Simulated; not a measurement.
# Pt(100) / 3 layers Pd(100) / Pt(100): resistance against film thickness, part 2 of 2

Wanted: interface resistance and thickness dependence for Pt(100) / 3 layers Pd(100) / Pt(100).

unnamed code; plane-wave DFT, PBEsol, PAW files; ballistic transport by layer matching (Landauer), zero bias.

So far. Step 5 (With 8 layers, k-mesh 13×13×1, film layers 8): The conductance of the junction is 1.3e15 S/m², 6.4 % under the 1.4e15 S/m² of the last finished run, no more than the error estimates, leads' steps apart, of 3.4 and 3.5 % together. The estimate from the leads' steps, 417 %, is larger still.

## (6) With 10 layers, k-mesh 13×13×1, film layers 10

The stack now holds 10 film layers; the k-mesh follows the cell, and the energies span -0.27 to 0.27 eV.

System of this step: Pt(100) / 10 layers Pd(100) / Pt(100). The cell holds 18 atoms: 8 Pt and 10 Pd. Its edges and angles: a = 2.773 Å, b = 2.773 Å, c = 34.820 Å, α = 90.0°, β = 90.0°, γ = 90.0°. It derives from Pt and Pd. Regions: lead, 8 atoms (8 Pt); films, 10 atoms (10 Pd). The structure is stacked along c, and the current runs across the ab planes.

Contents of input.yaml:

```yaml
crystal:
  lattice:
    - [2.7731313745, 0.0, 0.0]
    - [0.0, 2.7731313745, 0.0]
    - [0.0, 0.0, 34.8201059165]
  atoms:
    - { symbol: Pt, position: [0.0, 0.0, 0.0281575824] }
    - { symbol: Pt, position: [0.5, 0.5, 0.0844727471] }
    - { symbol: Pt, position: [0.0, 0.0, 0.1407879118] }
    - { symbol: Pt, position: [0.5, 0.5, 0.1971030765] }
    - { symbol: Pd, position: [0.0, 0.0, 0.252734593] }
    - { symbol: Pd, position: [0.5, 0.5, 0.3076824612] }
    - { symbol: Pd, position: [0.0, 0.0, 0.3626303294] }
    - { symbol: Pd, position: [0.5, 0.5, 0.4175781977] }
    - { symbol: Pd, position: [0.0, 0.0, 0.4725260659] }
    - { symbol: Pd, position: [0.5, 0.5, 0.5274739341] }
    - { symbol: Pd, position: [0.0, 0.0, 0.5824218023] }
    - { symbol: Pd, position: [0.5, 0.5, 0.6373696706] }
    - { symbol: Pd, position: [0.0, 0.0, 0.6923175388] }
    - { symbol: Pd, position: [0.5, 0.5, 0.747265407] }
    - { symbol: Pt, position: [0.0, 0.0, 0.8028969235] }
    - { symbol: Pt, position: [0.5, 0.5, 0.8592120882] }
    - { symbol: Pt, position: [0.0, 0.0, 0.9155272529] }
    - { symbol: Pt, position: [0.5, 0.5, 0.9718424176] }
kpoints:
  mp_grid: { grid: [13, 13, 1] }
hamiltonian:
  xc: pbesol
scf:
  occupations: { method: fermi_dirac, width: 0.1 }
output:
  transmission:
    leads: [[0, 1]]
    kmesh: [26, 26]
    e_range: [-0.27, 0.27]
    de: 0.036
  write_potential: true
  write_density: true
  volumetric_format: npy
```

Launch:

```sh
> dft run input.yaml --threads 4 --pin off --max-ram 8192MiB --backend cpu --events-out ev --progress --plain --runs-dir out
```

Run time: 52 s. Hardware: 4 threads of AMD EPYC 9R45, shared host; peak memory 1.9 GiB.

Numbers from this step:

| Quantity | Value |
| --- | --- |
| free energy | -168137.6295 eV |
| energy at zero smearing | -168137.0942 eV |
| Fermi energy | 21.32 eV |
| step of the lead's potential | 6.8 meV |
| ballistic conductance of the lead | 2.21e15 S/m² |
| estimated errors of the lead's conductance | 0, 4.9, 0.9 % (band edges, k-mesh, distance from neutral) |
| lead conductance per cell | 2.193 G₀ |
| conductance of the junction | 1.29e15 S/m² |
| junction conductance per cell | 1.284 G₀ |
| estimated errors of the junction's conductance | 0.9, 0.4, 3.7, 6640, 2 % (energy step, band edges, k-mesh, leads' steps, distance from neutral) |
| area resistance that the stack adds (contact term taken off, spin by spin) | 0.3203 fΩ m² |

Per spin. Transmission, zone mean against energy, zero at the Fermi level:

```csv
energy (eV),"transmission, zone mean"
-0.270,2.07
-0.234,2.09
-0.198,2.08
-0.162,1.96
-0.126,1.84
-0.090,1.74
-0.054,1.55
-0.018,1.36
0.018,1.17
0.054,1.04
0.090,0.994
0.126,0.936
0.162,0.894
0.198,0.819
0.234,0.731
0.270,0.690
```

The conductance of the junction is 1.3e15 S/m², 2.4 % under the 1.3e15 S/m² of the last finished run, within the error estimates, leads' steps apart, of 3.5 and 3.7 %. The estimate from the leads' steps, 6640 %, is larger still.

## (7) Cost and result by level

Times are for 4 threads of AMD EPYC 9R45, shared host. The series side by side:

```csv
no.,film layers,"area resistance that the stack adds (contact term taken off, spin by spin) (fΩ m²)",conductance of the junction (S/m²),time,memory (GiB)
1,3,0.1347,1.70e15,2.2 min,1.7
2,5,0.1977,1.54e15,69 s,1.5
3,6,0.2516,1.42e15,38 s,1.3
4,8,0.2990,1.33e15,42 s,1.6
5,10,0.3203,1.29e15,52 s,1.9
```

## (8) With 5 layers

A repeat with a changed input, to see how far the result depends on it.

This step: plane-wave DFT, PBEsol, PAW files; ballistic transport by layer matching (Landauer), zero bias; changed: output.transmission.kmesh = [20, 20].

System of this step: Pt(100) / 5 layers Pd(100) / Pt(100). The cell holds 13 atoms: 8 Pt and 5 Pd. Cell: a = 2.773 Å, b = 2.773 Å, c = 25.330 Å, α = 86.9°, β = 86.9°, γ = 90.0°. It derives from Pt and Pd. Regions: lead, 8 atoms (8 Pt); films, 5 atoms (5 Pd). The structure is stacked along c, and the current runs across the ab planes.

Contents of input.yaml:

```yaml
crystal:
  lattice:
    - [2.7731313745, 0.0, 0.0]
    - [0.0, 2.7731313745, 0.0]
    - [1.3865656872, 1.3865656872, 25.2536529582]
  atoms:
    - { symbol: Pt, position: [0.9805879569, 0.9805879569, 0.0388240862] }
    - { symbol: Pt, position: [0.4417638707, 0.4417638707, 0.1164722587] }
    - { symbol: Pt, position: [0.9029397844, 0.9029397844, 0.1941204311] }
    - { symbol: Pt, position: [0.3641156982, 0.3641156982, 0.2717686036] }
    - { symbol: Pd, position: [0.8257629241, 0.8257629241, 0.3484741519] }
    - { symbol: Pd, position: [0.287881462, 0.287881462, 0.4242370759] }
    - { symbol: Pd, position: [0.75, 0.75, 0.5] }
    - { symbol: Pd, position: [0.212118538, 0.212118538, 0.5757629241] }
    - { symbol: Pd, position: [0.6742370759, 0.6742370759, 0.6515258481] }
    - { symbol: Pt, position: [0.1358843018, 0.1358843018, 0.7282313964] }
    - { symbol: Pt, position: [0.5970602156, 0.5970602156, 0.8058795689] }
    - { symbol: Pt, position: [0.0582361293, 0.0582361293, 0.8835277413] }
    - { symbol: Pt, position: [0.5194120431, 0.5194120431, 0.9611759138] }
kpoints:
  mp_grid: { grid: [14, 14, 1] }
hamiltonian:
  xc: pbesol
scf:
  occupations: { method: fermi_dirac, width: 0.1 }
output:
  transmission:
    leads: [[0, 1]]
    kmesh: [20, 20]
    e_range: [-0.27, 0.27]
    de: 0.036
  write_potential: true
  write_density: true
  volumetric_format: npy
```

Run time: 46 s. Hardware: 4 threads; peak memory 1.5 GiB; 2.7 min of CPU time.

Residual by cycle:

cycle, log10 residual and a bar from the least value:
```
        1        0.0 ##############################
        2       -1.0 ##########################
        3       -2.1 #####################
        4       -2.8 ##################
        5       -4.0 #############
        6       -4.6 ###########
        7       -6.0 #####
        8       -7.1
```

The run finished with changed settings (output.transmission.kmesh = [20, 20]); it serves as a test.

Side by side:

```csv
quantity,this run,sound run,difference
ballistic conductance of the lead (S/m²),2.094e15,2.204e15,-1.1e14
lead conductance per cell (G₀),2.0781,2.1877,-0.110
conductance of the junction (S/m²),1.502e15,1.535e15,-3.4e13
junction conductance per cell (G₀),1.4906,1.5238,-0.0332
"area resistance that the stack adds (contact term taken off, spin by spin) (fΩ m²)",0.18832,0.19767,-0.00935
```

One result that differs is the ballistic conductance of the lead, 2.1e15 S/m² against 2.2e15 S/m².

## (9) Summary of results

| Property | Result |
| --- | --- |
| area resistance, 3 layers | 0.135 fΩ m² |
| area resistance, 5 layers | 0.198 fΩ m² |
| area resistance, 6 layers | 0.252 fΩ m² |
| area resistance, 8 layers | 0.299 fΩ m² |
| area resistance, 10 layers | 0.320 fΩ m² |

What this shows: The stack adds 0.13 fΩ m² with 3 layers and 0.32 fΩ m² with 10. From 5 to 10 layers it grows by 62 %; nothing scatters inside a perfect film, so this is no ohmic growth, and the error estimates, with the leads' steps, cover all of it. Atoms sit on ideal sites and aren't relaxed. Spin-orbit coupling is left out, which matters for Pt. The program's estimate of the error from the leads' steps alone runs to 6640 %, although the steps are small; only longer leads would test it. Pd(100) is stretched by 0.82 % in plane to fit Pt(100), at its own atomic volume.

[Logs are printed without paths, hosts, clocks, repeated set-up lines and the standing remarks that a program may print on its own settings, such as how far it seeks lower states.]

[Hosts, paths, dates, database ids (printed as entryN), source tags and the programs' standing remarks are cut or masked in the printed files.]
